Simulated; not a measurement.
# A low-energy model for Cs2TaF6 (started from the K2PtCl6 type) (Fm-3m): bands, U and J

Aim: U, U′ and J for the Ta t2g shell of Cs2TaF6 (started from the K2PtCl6 type) (Fm-3m).

Program: an electronic-structure code. Level of theory: non-magnetic PBE, then constrained RPA, plane waves, PAW. Results are calculated unless marked as measured.

The structure was built from a prototype and need not be the compound's stable phase.

## Step 1: Starting point

It takes space group Fm-3m (No. 225, cubic). The conventional cell has a = 9.401 Å, b = 9.401 Å, c = 9.401 Å, α = 90.00°, β = 90.00°, γ = 90.00°. Nearest to Cs lie 12 F at 3.34 Å. Nearest to Ta lie 6 F at 2.00 Å. Nearest to F lie 1 Ta at 2.00 Å and 4 Cs at 3.34 Å. Farther neighbours and most contacts between anions are not listed.

As a file:

```cif
data_structure
_symmetry_space_group_name_H-M 'P 1'
_symmetry_Int_Tables_number 1
_cell_length_a 6.6474
_cell_length_b 6.6474
_cell_length_c 6.6474
_cell_angle_alpha 60.000
_cell_angle_beta 60.000
_cell_angle_gamma 60.000
_cell_volume 207.70
loop_
_atom_site_label
_atom_site_type_symbol
_atom_site_fract_x
_atom_site_fract_y
_atom_site_fract_z
_atom_site_occupancy
Cs1 Cs 0.25000 0.25000 0.25000 1
Cs2 Cs 0.75000 0.75000 0.75000 1
Ta3 Ta 0.00000 0.00000 0.00000 1
F4 F 0.21266 0.21266 0.78734 1
F5 F 0.78734 0.78734 0.21266 1
F6 F 0.21266 0.78734 0.21266 1
F7 F 0.78734 0.21266 0.78734 1
F8 F 0.78734 0.21266 0.21266 1
F9 F 0.21266 0.78734 0.78734 1
```

The structure was relaxed with PBE. The structure type comes from a generator and need not be one that this composition takes. The structure was generated from a model, not taken from a measurement. The runs that relaxed it are not among those shown. The program's search for lower electronic states was switched off, so nothing shows that the state found is the lowest. Spin-orbit coupling is left out unless a step names it. The default PAW set here is soft_2. Its files were made with PBE.

## Step 2: PBE bands and orbital weights

This step: DFT, PBE, plane waves, PAW.

input.yaml reads:

```yaml
crystal:
  lattice:
    - [4.70040353, 4.70040353, 0.0]
    - [4.70040353, 0.0, -4.70040353]
    - [0.0, 4.70040353, -4.70040353]
  atoms:
    - { symbol: Cs, position: [0.25, 0.25, 0.25] }
    - { symbol: Cs, position: [0.75, 0.75, 0.75] }
    - { symbol: Ta, position: [0.0, 0.0, 0.0] }
    - { symbol: F, position: [0.2126611682, 0.2126611682, 0.7873388318] }
    - { symbol: F, position: [0.7873388318, 0.7873388318, 0.2126611682] }
    - { symbol: F, position: [0.2126611682, 0.7873388318, 0.2126611682] }
    - { symbol: F, position: [0.7873388318, 0.2126611682, 0.7873388318] }
    - { symbol: F, position: [0.7873388318, 0.2126611682, 0.2126611682] }
    - { symbol: F, position: [0.2126611682, 0.7873388318, 0.7873388318] }
kpoints:
  mp_grid: { grid: [4, 4, 4] }
  band_path:
    path:
      - [[0.0, 0.0, 0.0], [0.5, 0.0, 0.5], [0.625, 0.25, 0.625]]
      - [[0.375, 0.375, 0.75], [0.0, 0.0, 0.0], [0.5, 0.5, 0.5], [0.5, 0.25, 0.75], [0.5, 0.0, 0.5]]
    npoints: 10
hamiltonian:
  xc: pbe
scf:
  occupations: { method: gaussian, width: 0.08 }
  n_extra_bands: 19
  max_iter: 150
  lower_state_search: "off"
output:
  eigenvalues: true
  forces: true
  stress: true
  fatbands: true
  write_density: true
  write_potential: true
  elf: true
  volumetric_format: npy
```

Started as:

```sh
dft run input.yaml --threads 4 --pin off --max-ram 14745MiB --backend cpu --events-out ev --progress --plain --runs-dir out
```

Numbers of over 12 decimals in the logs are rounded to 6 here.

Log:

```text
scf.n_extra_bands = 19 over 37 filled bands (N_el = 73.0): the run solves 56 bands
Engine: dft, aarch64-unknown-linux-gnu
Pseudopotentials: kind: paw
Pseudopotential: Cs, paw, valence charge 9, recommended cutoff 420 eV (normal), Cs.paw
Pseudopotential: Ta, paw, valence charge 13, recommended cutoff 420 eV (normal), Ta.paw
Pseudopotential: F, paw, valence charge 7, recommended cutoff 420 eV (normal), F.paw
Functional definition: PBE
  parameter kappa = 0.804
  parameter beta = 0.066725
  exchange = pbe_x(kappa = kappa, mu = beta*pi^2/3)
  correlation = pbe_c(beta = beta)
Crystal: 9 atoms, lattice volume = 207.699 Å³
Basis set: ecut = 420 eV, 4015 PW (Γ), exchange–correlation on 90×90×90 points (8 copies of the dense FFT grid, shifted against one another)
Bands: 56, of which v1, the nominal top of the filled ones, is band 37 counted from 1 (36 counted from 0)
Symmetry: 48 space group operations
Space group: Fm-3m (ITA 225), of the structure as read, at distance tolerance 5.9e-5 Å
k-points: 8 of 64
Non-local potential: Cs, projectors of the file, l = 0: 3, l = 1: 2, l = 2: 2, l = 3: 2
Non-local potential: Ta, projectors of the file, l = 0: 3, l = 1: 2, l = 2: 2, l = 3: 1
Non-local potential: F, projectors of the file, l = 0: 2, l = 1: 2, l = 2: 1
PAW form: soft (Blöchl's): semilocal exchange-correlation on the pseudo side does not see the compensation charge
PAW one-centre angular grid: Cs, 194 points (default); XC on 64 Gauss nodes
PAW one-centre angular grid: Ta, 590 points (default); XC on 64 Gauss nodes
PAW one-centre angular grid: F, 110 points (default); XC on 64 Gauss nodes
Initial density: superposition of atomic densities (neutral atoms: chi_scale 0, normalization atom), corrected by the library's trained network
Initial wavefunctions: pseudopotential atomic-orbital guess
Functional: x = pbe(κ = 0.804, μ = 0.219515), c = pbe(β = 0.066725)
SCF iter   1: F=—  HF=-26134.016134 eV  |F-HF|=—  |Δ(HF+E_count)|=         —  Δρ=2.75e-3  dr2=2.62e-2  ethr=1.77e-3  ⟨swp⟩=6.4  Hψ=2098  notcnv=0  defer=32
preconditioner: auto → LDOS  [insulator: Δε(μ)=6.763 eV  Ē_g=16.393 eV  σ=0.080 eV  W_gap=0.56  n_scr=50 (ndim 8)  ℏωp=20.8 eV  f_vac=0.197  D(μ)=24.40/eV (n_scr^D=330)  ε∞_Penn≈2.6  β→1.0]
SCF iter   2: F=—  HF=-26134.013102 eV  |F-HF|=—  |Δ(HF+E_count)|=   3.03e-3  Δρ=2.08e-3  dr2=1.56e-2  ethr=3.59e-5  ⟨swp⟩=2.9  Hψ=854  notcnv=0  defer=60
SCF iter   3: F=—  HF=-26134.012711 eV  |F-HF|=—  |Δ(HF+E_count)|=   3.91e-4  Δρ=1.72e-3  dr2=1.22e-2  ethr=2.14e-5  ⟨swp⟩=1.2  Hψ=358  notcnv=0  defer=60
SCF iter   4: F=—  HF=-26134.011491 eV  |F-HF|=—  |Δ(HF+E_count)|=   1.22e-3  Δρ=1.68e-3  dr2=8.95e-3  ethr=1.68e-5  ⟨swp⟩=1.0  Hψ=356  notcnv=0  defer=60
SCF iter   5: F=—  HF=-26134.009335 eV  |F-HF|=—  |Δ(HF+E_count)|=   2.16e-3  Δρ=6.83e-4  dr2=9.87e-4  ethr=1.23e-5  ⟨swp⟩=2.0  Hψ=519  notcnv=0  defer=60
SCF iter   6: F=—  HF=-26134.009216 eV  |F-HF|=—  |Δ(HF+E_count)|=   1.19e-4  Δρ=8.47e-5  dr2=1.60e-5  ethr=1.35e-6  ⟨swp⟩=2.0  Hψ=540  notcnv=0  defer=60
SCF iter   7: F=—  HF=-26134.008870 eV  |F-HF|=—  |Δ(HF+E_count)|=   3.45e-4  Δρ=2.35e-5  dr2=8.13e-7  ethr=2.19e-8  ⟨swp⟩=2.4  Hψ=696  notcnv=0  defer=67
SCF iter   8: F=-26134.008871 eV  HF=-26134.008871 eV  |F-HF|=8.62e-9  |Δ(HF+E_count)|=   9.42e-7  Δρ=3.59e-6  dr2=2.01e-8  ethr=1.37e-10  ⟨swp⟩=14.9  Hψ=3555  notcnv=0
SCF 1 converged in 8 iterations: F = -26134.008871 eV  dr2 = 2.01e-8
  greatest PAW one-centre occupation: 0.999 electrons in one spin orbital (limit 2), on the Ta atom at site 2 (counted from 0), in its partial waves of l = 0
NSCF: frozen V_eff on 62 k-points
SCF converged after 8 iterations
Free energy (F): -26134.008871 eV
Harris-Foulkes:  -26134.008871 eV  (|F-HF|=8.62e-9)
Internal energy: -26133.931283 eV  (E = F + TS)
E sigma→0 (E₀):  -26133.970077 eV
Entropy (-TS):   -0.077588 eV (-8.621 meV/atom)
Fermi energy:    7.091453 eV
--- Per-component energies (eV) ---
  E_band       = -673.183518
  E_kinetic    = 1887.068299
  E_local      = -6966.675133  (includes V_loc(G=0)·N_el)
  E_nonlocal   = 513.713093
  E_hartree    = 2755.836438
  E_xc         = -1045.642278
  E_vxc        = -1069.888176  (∫ρ·V_xc dr)
  E_paw        = -19732.044500  (= ΣΔE_a)
  E_vpaw       = -549.083059  (= ΣTr[D̂ρ^β])
  E_aug_tail   = 0.012383  (compensation charges beyond the density's cutoff)
  E_ewald      = -3546.199585
  E_smearing   = -0.077588  (= −TS)
  E_closure    = -0.000000  (closes the sum)
  Σ components = -26134.008871   (vs F -26134.008871, Δ=0.00e0)
--- Forces (eV/Å), atoms counted from 1 ---
  atom   1  Cs    -0.00000000    -0.00000000     0.00000000
  atom   2  Cs     0.00000000     0.00000000     0.00000000
  atom   3  Ta     0.00000000    -0.00000000    -0.00000000
  atom   4  F      0.00318080    -0.00000000     0.00000000
  atom   5  F     -0.00318080     0.00000000    -0.00000000
  atom   6  F      0.00000000     0.00318080     0.00000000
  atom   7  F     -0.00000000    -0.00318080    -0.00000000
  atom   8  F     -0.00000000     0.00000000    -0.00318080
  atom   9  F     -0.00000000    -0.00000000     0.00318080
  max |Σ_I F_I| component: 4.42e-18 eV/Å
--- Stress (GPa, compression-positive) ---
        0.033444       0.000000       0.000000
       -0.000000       0.033444      -0.000000
        0.000000       0.000000       0.033444
  P = ⅓ Tr σ = 0.0334 GPa (0.334 kbar)
--- Band table (eV; the first three rows and the last of 8) ---
  k-point 0: bands = [... 33 lower, 0.2264, 0.2264, 0.2264, 7.0982, 7.0982, 7.0982, 7.3962, 8.9725, ... 15 higher]
  k-point 1: bands = [... 33 lower, 0.2058, 0.2066, 0.2066, 7.1212, 7.1212, 7.1279, 7.9701, 9.3268, ... 15 higher]
  k-point 2: bands = [... 33 lower, 0.1817, 0.1817, 0.1832, 7.1410, 7.1410, 7.1606, 9.1034, 9.2075, ... 15 higher]
  k-point 7: bands = [... 33 lower, 0.1375, 0.1853, 0.1853, 7.1548, 7.1548, 7.2053, 9.2712, 9.5881, ... 15 higher]
```

The job ended after 8.3 s (4 threads of Arm Neoverse V2, shared host; peak memory 0.76 GiB).

The column dr2 measures how far the density is from self-consistency, as an energy; F and HF (Harris–Foulkes) agree once it is small.

This step gave:

* pressure: 0.03344 GPa

Electronic bands along the path, in eV, zero at the Fermi level:

| point | band 33 | band 34 | band 35 | band 36 | band 37 | band 38 | band 39 | band 40 |
| --- | --- | --- | --- | --- | --- | --- | --- | --- |
| Γ | -7.13 | -6.87 | -6.87 | -6.87 | 0.01 | 0.01 | 0.01 | 0.30 |
| halfway | -7.15 | -6.90 | -6.90 | -6.87 | 0.01 | 0.06 | 0.06 | 1.02 |
| X | -7.16 | -6.95 | -6.95 | -6.87 | 0.02 | 0.11 | 0.11 | 1.89 |
| halfway | -7.16 | -6.95 | -6.95 | -6.88 | 0.02 | 0.11 | 0.11 | 1.95 |
| U | -7.15 | -6.94 | -6.94 | -6.89 | 0.04 | 0.10 | 0.10 | 2.07 |
| jump to K | -7.15 | -6.94 | -6.94 | -6.89 | 0.04 | 0.10 | 0.10 | 2.07 |
| halfway | -7.14 | -6.90 | -6.89 | -6.89 | 0.04 | 0.04 | 0.05 | 1.12 |
| Γ | -7.13 | -6.87 | -6.87 | -6.87 | 0.01 | 0.01 | 0.01 | 0.30 |
| halfway | -7.14 | -6.89 | -6.88 | -6.88 | 0.03 | 0.03 | 0.04 | 0.88 |
| L | -7.13 | -6.91 | -6.91 | -6.91 | 0.05 | 0.05 | 0.07 | 2.01 |
| halfway | -7.15 | -6.93 | -6.91 | -6.91 | 0.06 | 0.06 | 0.09 | 2.17 |
| W | -7.17 | -6.95 | -6.91 | -6.91 | 0.06 | 0.06 | 0.11 | 2.18 |
| halfway | -7.16 | -6.95 | -6.94 | -6.88 | 0.03 | 0.10 | 0.11 | 2.00 |
| X | -7.16 | -6.95 | -6.95 | -6.87 | 0.02 | 0.11 | 0.11 | 1.89 |

Of the projections kept (Ta 5d, F 2p), the largest for each band there; the rest of the weight can lie on other orbitals:

| point | band 33 | band 34 | band 35 | band 36 | band 37 | band 38 | band 39 | band 40 |
| --- | --- | --- | --- | --- | --- | --- | --- | --- |
| Γ | F 2p 0.97 | F 2p 1.00 | F 2p 1.00 | F 2p 1.00 | Ta 5d 0.76 | Ta 5d 0.76 | Ta 5d 0.76 | - |
| X | F 2p 0.96 | F 2p 0.99 | F 2p 0.99 | F 2p 1.00 | Ta 5d 0.77 | Ta 5d 0.80 | Ta 5d 0.80 | Ta 5d 0.25 |
| U | F 2p 0.96 | F 2p 0.99 | F 2p 0.99 | F 2p 0.99 | Ta 5d 0.77 | Ta 5d 0.79 | Ta 5d 0.80 | Ta 5d 0.22 |
| K | F 2p 0.96 | F 2p 0.99 | F 2p 0.99 | F 2p 0.99 | Ta 5d 0.77 | Ta 5d 0.79 | Ta 5d 0.80 | Ta 5d 0.22 |
| Γ | F 2p 0.97 | F 2p 1.00 | F 2p 1.00 | F 2p 1.00 | Ta 5d 0.76 | Ta 5d 0.76 | Ta 5d 0.76 | - |
| L | F 2p 0.97 | F 2p 0.99 | F 2p 0.99 | F 2p 1.00 | Ta 5d 0.77 | Ta 5d 0.77 | Ta 5d 0.79 | F 2p 0.04 |

Electrostatic potential energy in the ac plane of the conventional cell at fractional y = 0.000, with atoms of Ta and F within 0.2 Å of it. With pseudopotentials it is smooth inside the atoms' cores, unlike the true potential.

Values in eV, 13 rows by 16 columns, each cell a mean:
```
-38 -17  -7 -24  -4  10  10  10  10  10  10   4 -23 -13  -9 -35
-11   2   7   8   9   9   9  10  10  10   9   9   8   8   4  -7
-36   0   8   8   8   8   9   4   1   9   9   8   8   8   6 -28
 -9   7   9   8   8   8   7 -28 -36   1   8   8   8   8   9  -4
 10   9   9   9   8   8   6 -10 -16   3   8   8   9   9   9  10
 10  10  10   7 -10  -4  -5 -27 -31 -11   0 -11   3   9  10  10
 10  10  10  -2 -38 -27 -14 -42 -43 -24 -17 -39 -14   9  10  10
 10  10   9   9   0   3  -2 -19 -23  -6   4  -1   7   9  10  10
  9   9   9   8   8   8   6 -16 -23   3   8   8   8   9   9  10
-20   5   8   8   8   8   7 -23 -31   2   8   8   8   8   8 -13
-32   1   8   8   8   8   9   8   8   9   9   8   8   8   6 -24
-14  -1   6   6   9   9   9  10  10  10   9   9   7   7   2 -10
-42 -22 -12 -34 -10  10  10  10  10  10  10   1 -32 -21 -12 -40
```
Columns run along a (9.4 Å; values clipped at the 3rd and 97th percentile), rows up along c (9.4 Å), edges of the conventional cell, whose origin can differ from the input's. Atoms in or near the plane, at fractional coordinates: Ta at (0.00, 0.00), Ta at (0.50, 0.50), F at (0.21, 0.00), F at (0.71, 0.50), F at (0.29, 0.50), F at (0.79, 0.00), F at (0.00, 0.79), F at (0.50, 0.29), F at (0.00, 0.21), F at (0.50, 0.71).

ELF in the ac plane of the conventional cell at fractional y = 0.000, with atoms of Ta and F within 0.2 Å of it. It is the smooth field of the valence electrons, not physical close to the nuclei.

Values, 13 rows by 16 columns, each cell a mean:
```
0.54 0.34 0.56 0.73 0.72 0.32 0.02 0.00 0.00 0.01 0.19 0.65 0.75 0.68 0.27 0.57
0.45 0.23 0.14 0.32 0.24 0.05 0.02 0.10 0.12 0.03 0.02 0.18 0.33 0.20 0.16 0.41
0.68 0.65 0.11 0.01 0.01 0.02 0.28 0.61 0.65 0.40 0.04 0.00 0.01 0.04 0.50 0.73
0.74 0.52 0.08 0.00 0.00 0.04 0.53 0.75 0.70 0.67 0.12 0.01 0.00 0.02 0.38 0.72
0.23 0.09 0.01 0.08 0.17 0.09 0.24 0.55 0.57 0.36 0.09 0.16 0.11 0.02 0.05 0.20
0.01 0.01 0.14 0.55 0.73 0.60 0.21 0.48 0.51 0.26 0.47 0.72 0.65 0.24 0.01 0.00
0.00 0.01 0.25 0.72 0.68 0.71 0.35 0.54 0.42 0.42 0.63 0.65 0.77 0.40 0.04 0.00
0.02 0.00 0.09 0.44 0.65 0.48 0.16 0.39 0.43 0.20 0.36 0.64 0.54 0.17 0.01 0.01
0.37 0.17 0.01 0.03 0.07 0.05 0.34 0.66 0.67 0.47 0.07 0.07 0.05 0.01 0.11 0.33
0.76 0.60 0.10 0.00 0.00 0.04 0.51 0.77 0.73 0.66 0.12 0.00 0.00 0.04 0.46 0.76
0.69 0.59 0.09 0.02 0.01 0.01 0.18 0.49 0.53 0.29 0.03 0.01 0.02 0.04 0.43 0.73
0.40 0.18 0.23 0.48 0.38 0.09 0.01 0.04 0.06 0.02 0.05 0.30 0.49 0.32 0.13 0.35
0.49 0.39 0.61 0.69 0.76 0.37 0.03 0.00 0.00 0.01 0.23 0.69 0.71 0.71 0.32 0.56
```
Columns run along a (9.4 Å), rows up along c (9.4 Å), edges of the conventional cell, whose origin can differ from the input's. Atoms in or near the plane, at fractional coordinates: Ta at (0.00, 0.00), Ta at (0.50, 0.50), F at (0.21, 0.00), F at (0.71, 0.50), F at (0.29, 0.50), F at (0.79, 0.00), F at (0.00, 0.79), F at (0.50, 0.29), F at (0.00, 0.21), F at (0.50, 0.71).

(Part 1 of 2 ends here.)

[Paths, hosts, dates, memory and timing lines, banners, echoed tables and standing remarks are left out of the program output.]

[Logs are printed without paths, hosts, clocks, repeated set-up lines and the standing remarks that a program may print on its own settings, such as how far it seeks lower states.]

[Runs of the session that timed out or met a known fault of the program may be left out.]

[Hosts, paths, dates, database ids (printed as entryN), source tags and the programs' standing remarks are cut or masked in the printed files.]
